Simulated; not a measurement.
# Simulated STM of Pt(110)-(3x1)-Sb surface alloy, part 3 of 4

Wanted: filled- and empty-state images of Pt(110)-(3x1)-Sb surface alloy.

Plane-wave DFT, PBE, built-in PAW (the session's first sound run).

So far, work function, upper face (eV): step 2 (relaxation) 4.76; step 3 (band densities for the images) 4.74.

## 4. Another functional: hamiltonian.xc = "r2scan"

This step: plane-wave DFT, r2SCAN, built-in PAW; Tersoff-Hamann images, but for the change named below.

The geometry is kept and the functional is r2SCAN; other changes against the main runs: but for the change named below files and cutoff 420 → 500.

File input.yaml:

```yaml
crystal:
  lattice:
    - [3.92, 0.0, 0.0]
    - [0.0, 8.3155757468, 0.0]
    - [0.0, 0.0, 22.8917171645]
  atoms:
    - { symbol: Pt, position: [0.0, 1.7e-09, 0.3713133418] }
    - { symbol: Pt, position: [0.0, 0.3333333317, 0.3713133418] }
    - { symbol: Pt, position: [0.0, 0.6666666667, 0.3713133418] }
    - { symbol: Pt, position: [0.5, 0.1666666667, 0.4318561696] }
    - { symbol: Pt, position: [0.5, 0.5000000017, 0.4318561696] }
    - { symbol: Pt, position: [0.5, 0.8333333317, 0.4318561696] }
    - { symbol: Pt, position: [0.0, 0.0006446442, 0.493570907] }
    - { symbol: Pt, position: [0.0, 0.3326886891, 0.493570907] }
    - { symbol: Pt, position: [0.0, 0.6666666667, 0.4966273462] }
    - { symbol: Pt, position: [0.5, 0.1666666667, 0.5601039835] }
    - { symbol: Pt, position: [0.5, 0.5005846683, 0.5621199533] }
    - { symbol: Pt, position: [0.5, 0.832748665, 0.5621199533] }
    - { symbol: Pt, position: [0.0, 0.0021737321, 0.6148488772] }
    - { symbol: Pt, position: [0.0, 0.3311596012, 0.6148488772] }
    - { symbol: Sb, position: [0.0, 0.6666666667, 0.623198853] }
kpoints:
  mp_grid: { grid: [16, 8, 1] }
hamiltonian:
  xc: r2scan
scf:
  occupations: { method: fermi_dirac, width: 0.05 }
  convergence: { dr2_threshold: 1.0e-09 }
  n_extra_bands: 30
efield:
  axis: 3
  dipole_correction: true
  ramp_position: 0.97
  ramp_width: 0.06
output:
  band_densities: [{ e_range: [-1.0, 0] }, { e_range: [0, 1.0] }]
  write_potential: true
  write_density: true
  volumetric_format: npy
```

Started as:

```
$ dft run input.yaml --threads 4 --pin off --max-ram 12288MiB --backend cpu --events-out ev --progress --plain --runs-dir out
```

Numbers of over 12 decimals in the logs are rounded to 6 here.

Output:

```text
[...]
Crystal: 15 atoms, lattice volume = 746.203 Å³
Basis set: ecut = 500 eV, 18883 PW (Γ), exchange–correlation on 120×256×720 points (64 copies of the dense FFT grid, shifted against one another)
Bands: 164, of which v1, the nominal top of the filled ones, is band 134 counted from 1 (133 counted from 0)
Symmetry: 4 space group operations
[...]
k-points: 45 of 128
[...]
SCF iter   1: F=—  HF=-182008.174504 eV  |F-HF|=—  |Δ(HF+E_count)|=         —  Δρ=1.33e-2  dr2=8.55e0  dr2_τ=2.35e-1  ethr=1.77e-3  p=0.039 e·Å  D=9.58e-3 V/Å  ΔV_dip=-0.22 eV  dr2_dipole=2.59e0  V_vac-E_F(+/−)=5.16/5.38 eV  ⟨swp⟩=8.2  Hψ=31621  notcnv=0  defer=387
[...]
SCF iter  19: F=-182008.047876 eV  HF=-182008.047876 eV  |F-HF|=3.20e-10  |Δ(HF+E_count)|=  4.07e-10  Δρ=7.34e-8  dr2=1.76e-10  dr2_τ=5.36e-12  ethr=1.00e-12  p=0.089 e·Å  D=2.15e-2 V/Å  ΔV_dip=-0.49 eV  dr2_dipole=3.13e-11  V_vac-E_F(+/−)=4.81/5.30 eV  ⟨swp⟩=5.5  Hψ=18269  notcnv=0
SCF 1 converged in 19 iterations: F = -182008.047876 eV  dr2 = 1.76e-10
[...]
SCF converged after 19 iterations
an eigenvalue changed by more than its tolerance at an iteration that met the thresholds in force, so the SCF went on 2 times, its first undamped step at iteration 16: the last check found none over its tolerance
Free energy (F): -182008.047876 eV
[...]
Internal energy: -182007.872300 eV  (E = F + TS)
E sigma→0 (E₀):  -182007.960088 eV
Entropy (-TS):   -0.175576 eV (-11.705 meV/atom)
Fermi energy:    3.446696 eV
Dipole field:    D = 0.021466 V/Å  (p = 0.088521 e·Å, saw-weighted, corrected)
Work function:   Φ+ = 4.8104 eV   Φ− = 5.3018 eV
[...]
--- Band table (eV; the first three rows and the last of 45) ---
  k-point 0: bands = [... 130 lower, 3.1304, 3.1327, 3.2229, 3.6185, 3.6487, 3.7470, 3.7513, 3.8181, ... 26 higher]
  k-point 1: bands = [... 130 lower, 3.1853, 3.2370, 3.5306, 3.6184, 3.6852, 3.6936, 3.7133, 3.8247, ... 26 higher]
  k-point 2: bands = [... 130 lower, 3.2543, 3.4502, 3.5449, 3.5851, 3.6125, 3.6505, 3.8483, 3.9123, ... 26 higher]
  k-point 44: bands = [... 130 lower, 3.2126, 3.4814, 3.5598, 3.6050, 3.6170, 3.6309, 3.7294, 4.3154, ... 26 higher]
--- Band densities, each state counted as filled ---
  window                                       electrons  max residual (eV)  cut levels
  e_range: [-1, 0]                             23.546875             2.2e-6           0
  e_range: [0, 1]                              11.140625             4.9e-4           0
```

Elapsed: 15 min, on 4 threads of Arm Neoverse V1, shared host; peak memory 8.7 GiB.

Numbers from this step:

```
energy at zero smearing        : -182007.9601 eV
work function, upper face      : 4.810 eV
work function, lower face      : 5.302 eV
dipole along the normal        : 0.08852 e·Å
decay constant at -1 V         : 1.276 Å⁻¹
decay constant at +1 V         : 1.173 Å⁻¹
step between the vacuum levels : -0.4914 eV
```

Tip height over the top atom over a1 and a2. Constant current at the density 1.543e-04 e/Å^3, sample bias -1 V.

Ten even steps from '0' (2.71 Å) to '9' (3.24 Å):
```
777776655443322222334455667777
777766655443322222334455666777
776666554432221112223445566667
666665544332111011123344556666
777766654432110001123445666777
888887765543211111234556778888
999988776544322222344567788999
999998876654322222345667889999
999988776543321112334567788999
888777665432211111223456677788
777666554332110001123345566677
666665544332211111223344556666
777666554433222122233445566677
777776655443322222334455667777
777776655443322222334455667777
777666554433221112233445566677
666655544322110001122344555666
555554433221000000012233445555
555554433221000000012233445555
666655544322111011122344555666
777666554433222122233445566677
777776655443322222334455667777
```
Columns: a1 from 0 to 0.967; rows upwards: a2 from 0 to 0.984.

Tip height over the top atom over a1 and a2. Constant current at the density 2.150e-04 e/Å^3, sample bias +1 V.

Ten even steps from '0' (2.74 Å) to '9' (3.27 Å):
```
666665544333222222233344556666
555554443322111111122334445555
444443332211000000011223334444
444443332211000000011223334444
666655443322110001122334455666
888877665543322222334556677888
999988876654433333445667888999
999998877655443334455677889999
999888776554333233345567788899
777766654433211111233445666777
555544433221000000012233444555
444443322111000000011122334444
555444333221110001112233344455
666555444332211111223344455566
666665554433222222233445556666
666665554433222222233445556666
666655544332221112223344555666
666555443322211111222334455566
666555444332211111223344455566
666665544332221112223344556666
666666554433222222233445566666
666665554433222222233445556666
```
Columns: a1 from 0 to 0.967; rows upwards: a2 from 0 to 0.984.

The work function comes to 4.81 eV, +0.07 eV from the first level.

## 5. Another functional: hamiltonian.xc = "rpbe"

This step: plane-wave DFT, RPBE, built-in PAW; Tersoff-Hamann images, but for the change named below.

The geometry is kept and the functional is RPBE; other changes against the main runs: but for the change named below files.

Changes to input.yaml since step 4:

```diff
@@ -24,3 +24,3 @@
 hamiltonian:
-  xc: r2scan
+  xc: rpbe
 scf:
```

Output:

```text
[...]
Crystal: 15 atoms, lattice volume = 746.203 Å³
Basis set: ecut = 420 eV, 14615 PW (Γ)
Bands: 164, of which v1, the nominal top of the filled ones, is band 134 counted from 1 (133 counted from 0)
Symmetry: 4 space group operations
[...]
k-points: 45 of 128
[...]
SCF iter   1: F=—  HF=-182003.905452 eV  |F-HF|=—  |Δ(HF+E_count)|=         —  Δρ=1.04e-2  dr2=7.79e0  ethr=1.77e-3  p=0.039 e·Å  D=9.58e-3 V/Å  ΔV_dip=-0.22 eV  dr2_dipole=2.41e0  V_vac-E_F(+/−)=4.70/4.92 eV  ⟨swp⟩=8.1  Hψ=31364  notcnv=0  defer=391
[...]
SCF iter  14: F=-182003.759215 eV  HF=-182003.759215 eV  |F-HF|=1.43e-9  |Δ(HF+E_count)|=  7.86e-10  Δρ=1.81e-7  dr2=6.48e-10  ethr=1.00e-12  p=0.094 e·Å  D=2.27e-2 V/Å  ΔV_dip=-0.52 eV  dr2_dipole=4.50e-12  V_vac-E_F(+/−)=4.60/5.12 eV  ⟨swp⟩=16.6  Hψ=28073  notcnv=0
SCF 1 converged in 14 iterations: F = -182003.759215 eV  dr2 = 6.48e-10
[...]
SCF converged after 14 iterations
Free energy (F): -182003.759215 eV
[...]
Internal energy: -182003.566440 eV  (E = F + TS)
E sigma→0 (E₀):  -182003.662827 eV
Entropy (-TS):   -0.192775 eV (-12.852 meV/atom)
Fermi energy:    3.691986 eV
Dipole field:    D = 0.022731 V/Å  (p = 0.093738 e·Å, saw-weighted, corrected)
Work function:   Φ+ = 4.6007 eV   Φ− = 5.1210 eV
[...]
--- Band table (eV; the first three rows and the last of 45) ---
  k-point 0: bands = [... 130 lower, 3.4165, 3.4189, 3.5222, 3.8484, 3.8668, 3.9632, 3.9672, 4.0344, ... 26 higher]
  k-point 1: bands = [... 130 lower, 3.4478, 3.5311, 3.7595, 3.8527, 3.9095, 3.9177, 3.9270, 4.0410, ... 26 higher]
  k-point 2: bands = [... 130 lower, 3.5390, 3.6820, 3.7786, 3.8206, 3.8427, 3.8744, 4.0618, 4.1217, ... 26 higher]
  k-point 44: bands = [... 130 lower, 3.4573, 3.7288, 3.8003, 3.8452, 3.8578, 3.8607, 3.9247, 4.5005, ... 26 higher]
--- Band densities, each state counted as filled ---
  window                                       electrons  max residual (eV)  cut levels
  e_range: [-1, 0]                             25.031250             3.3e-6           0
  e_range: [0, 1]                              11.609375             4.8e-4           0
```

Elapsed: 6.4 min, on 4 threads; peak memory 6.1 GiB.

Numbers from this step:

* energy at zero smearing: -182003.6628 eV
* work function, upper face: 4.601 eV
* work function, lower face: 5.121 eV
* dipole along the normal: 0.09374 e·Å
* decay constant at -1 V: 1.214 Å⁻¹
* decay constant at +1 V: 1.098 Å⁻¹
* step between the vacuum levels: -0.5203 eV

Tip height over the top atom over a1 and a2. Constant current at the density 1.999e-04 e/Å^3, sample bias -1 V.

Values in Å, 12 rows by 16 columns, each cell a mean:
```
3.13 3.11 3.09 3.05 2.99 2.93 2.87 2.82 2.81 2.83 2.89 2.96 3.02 3.07 3.10 3.12
3.09 3.08 3.05 3.01 2.95 2.88 2.80 2.75 2.74 2.77 2.84 2.91 2.97 3.03 3.07 3.09
3.16 3.14 3.11 3.06 2.99 2.91 2.82 2.75 2.73 2.77 2.86 2.94 3.02 3.08 3.13 3.15
3.23 3.22 3.19 3.13 3.06 2.98 2.88 2.81 2.79 2.84 2.92 3.01 3.09 3.16 3.20 3.23
3.21 3.20 3.16 3.11 3.04 2.96 2.86 2.79 2.77 2.82 2.90 2.99 3.07 3.14 3.18 3.20
3.12 3.11 3.08 3.02 2.96 2.88 2.80 2.74 2.72 2.76 2.83 2.91 2.99 3.05 3.09 3.11
3.10 3.09 3.06 3.02 2.96 2.90 2.83 2.78 2.77 2.80 2.86 2.92 2.99 3.04 3.08 3.10
3.14 3.12 3.10 3.06 3.00 2.94 2.88 2.83 2.82 2.85 2.90 2.97 3.03 3.08 3.11 3.13
3.11 3.10 3.07 3.03 2.97 2.91 2.84 2.79 2.77 2.80 2.87 2.93 2.99 3.05 3.08 3.10
3.05 3.04 3.01 2.96 2.90 2.83 2.76 2.70 2.69 2.72 2.79 2.86 2.93 2.98 3.02 3.04
3.07 3.06 3.03 2.98 2.93 2.86 2.79 2.73 2.72 2.75 2.82 2.89 2.95 3.01 3.04 3.06
3.13 3.12 3.09 3.05 2.99 2.93 2.86 2.82 2.80 2.83 2.89 2.96 3.02 3.07 3.10 3.12
```
Columns: a1 from 0 to 0.963; rows upwards: a2 from 0 to 0.967.

Tip height over the top atom over a1 and a2. Constant current at the density 2.922e-04 e/Å^3, sample bias +1 V.

Values in Å, 12 rows by 16 columns, each cell a mean:
```
3.04 3.03 3.00 2.96 2.91 2.86 2.81 2.77 2.76 2.78 2.83 2.88 2.93 2.98 3.01 3.03
3.01 3.00 2.97 2.93 2.88 2.83 2.77 2.74 2.73 2.75 2.80 2.85 2.90 2.95 2.98 3.00
3.17 3.16 3.13 3.09 3.03 2.97 2.91 2.86 2.85 2.88 2.94 3.00 3.06 3.11 3.15 3.17
3.30 3.29 3.26 3.21 3.16 3.10 3.03 2.99 2.97 3.00 3.06 3.12 3.18 3.24 3.27 3.29
3.26 3.25 3.22 3.18 3.12 3.06 3.00 2.95 2.94 2.96 3.02 3.09 3.15 3.20 3.24 3.26
3.09 3.08 3.06 3.01 2.96 2.90 2.84 2.80 2.79 2.81 2.87 2.92 2.98 3.03 3.07 3.09
3.00 2.99 2.97 2.93 2.88 2.83 2.77 2.74 2.73 2.75 2.80 2.85 2.90 2.95 2.98 3.00
3.07 3.06 3.03 2.99 2.94 2.89 2.83 2.79 2.78 2.80 2.85 2.91 2.96 3.01 3.04 3.06
3.08 3.07 3.05 3.00 2.95 2.89 2.83 2.79 2.78 2.81 2.86 2.92 2.97 3.02 3.06 3.08
3.05 3.04 3.01 2.97 2.91 2.86 2.79 2.75 2.74 2.76 2.82 2.88 2.94 2.99 3.02 3.05
3.06 3.05 3.03 2.98 2.93 2.87 2.81 2.77 2.76 2.78 2.83 2.89 2.95 3.00 3.04 3.06
3.09 3.08 3.05 3.01 2.96 2.90 2.84 2.80 2.79 2.82 2.87 2.92 2.98 3.03 3.06 3.08
```
Columns: a1 from 0 to 0.963; rows upwards: a2 from 0 to 0.967.

The work function comes to 4.60 eV, -0.14 eV from the first level.

## 6. A changed input

This step: plane-wave DFT, PBE, built-in PAW; Tersoff-Hamann images.

A run with a changed input: it repeats the earlier run that gave the images with kpoints.mp_grid.grid from [16, 8, 1] to [4, 2, 1]; its output block differs too.

Changes to input.yaml since step 5:

```diff
@@ -22,5 +22,5 @@
 kpoints:
-  mp_grid: { grid: [16, 8, 1] }
+  mp_grid: { grid: [4, 2, 1] }
 hamiltonian:
-  xc: rpbe
+  xc: pbe
 scf:
```

Output:

```text
[...]
Crystal: 15 atoms, lattice volume = 746.203 Å³
Basis set: ecut = 420 eV, 14615 PW (Γ)
Bands: 164, of which v1, the nominal top of the filled ones, is band 134 counted from 1 (133 counted from 0)
Symmetry: 4 space group operations
[...]
k-points: 6 of 8
[...]
SCF iter   1: F=—  HF=-181801.654653 eV  |F-HF|=—  |Δ(HF+E_count)|=         —  Δρ=9.63e-3  dr2=6.18e0  ethr=1.77e-3  p=0.039 e·Å  D=9.58e-3 V/Å  ΔV_dip=-0.22 eV  dr2_dipole=1.82e0  V_vac-E_F(+/−)=4.74/4.96 eV  ⟨swp⟩=7.8  Hψ=4179  notcnv=0  defer=34
[...]
SCF iter  14: F=-181801.537607 eV  HF=-181801.537607 eV  |F-HF|=2.04e-10  |Δ(HF+E_count)|=   1.37e-9  Δρ=1.84e-7  dr2=4.62e-10  ethr=1.00e-12  p=0.092 e·Å  D=2.22e-2 V/Å  ΔV_dip=-0.51 eV  dr2_dipole=8.15e-14  V_vac-E_F(+/−)=4.75/5.26 eV  ⟨swp⟩=15.2  Hψ=3642  notcnv=0
SCF 1 converged in 14 iterations: F = -181801.537607 eV  dr2 = 4.62e-10
[...]
SCF converged after 14 iterations
Free energy (F): -181801.537607 eV
[...]
Internal energy: -181801.369189 eV  (E = F + TS)
E sigma→0 (E₀):  -181801.453398 eV
Entropy (-TS):   -0.168418 eV (-11.228 meV/atom)
Fermi energy:    3.568199 eV
Dipole field:    D = 0.022201 V/Å  (p = 0.091553 e·Å, saw-weighted, corrected)
Work function:   Φ+ = 4.7548 eV   Φ− = 5.2630 eV
[...]
--- Band table (eV; the first three rows and the last of 6) ---
  k-point 0: bands = [... 130 lower, 3.2779, 3.2837, 3.3985, 3.7015, 3.7200, 3.8264, 3.8318, 3.8980, ... 26 higher]
  k-point 1: bands = [... 130 lower, 3.3691, 3.5197, 3.5891, 3.5898, 3.6637, 4.0024, 4.0087, 4.2841, ... 26 higher]
  k-point 2: bands = [... 130 lower, 3.1300, 3.3847, 3.4146, 3.5077, 3.5608, 3.6128, 3.6937, 3.8207, ... 26 higher]
  k-point 5: bands = [... 130 lower, 3.3186, 3.5841, 3.6754, 3.6952, 3.7160, 3.7407, 3.7814, 4.3578, ... 26 higher]
--- Band densities, each state counted as filled ---
  window                                       electrons  max residual (eV)  cut levels
  e_range: [-1, 0]                             24.500000             2.3e-6           0
  e_range: [0, 1]                              12.500000             4.2e-4           0
```

It took 36 s on 4 threads; peak memory 2.2 GiB.

| quantity | this run | earlier run | difference |
| --- | --- | --- | --- |
| work function, upper face (eV) | 4.755 | 4.744 | 0.011 |
| work function, lower face (eV) | 5.263 | 5.290 | -0.027 |
| dipole along the normal (e·Å) | 0.09155 | 0.09838 | -0.0068 |
| decay constant at -1 V (Å⁻¹) | 1.235 | 1.235 | -2.4e-5 |
| corrugation at -1 V, setpoint from 3 Å (Å) | 0.5213 | 0.5396 | -0.018 |
| decay constant at +1 V (Å⁻¹) | 1.070 | 1.126 | -0.056 |
| corrugation at +1 V, setpoint from 3 Å (Å) | 0.5824 | 0.5906 | -0.0082 |

What moves beyond 0.01 in its unit (for the dipole 0.5 % and 5e-5 e·Å, for corrugations under 0.1 Å a tenth of their size): dipole along the normal (-0.00683 e·Å), decay constant at +1 V (-0.0559 Å⁻¹), work function, lower face (-0.0268 eV), corrugation at -1 V, setpoint from 3 Å (-0.0183 Å) and work function, upper face (+0.0111 eV).

The change shows in the results, which are not taken further.

[end of part 3 of 4]

[Logs are printed without paths, hosts, clocks, repeated set-up lines and the standing remarks that a program may print on its own settings, such as how far it seeks lower states.]

[Hosts, paths, dates, database ids (printed as entryN), source tags and the programs' standing remarks are cut or masked in the printed files.]
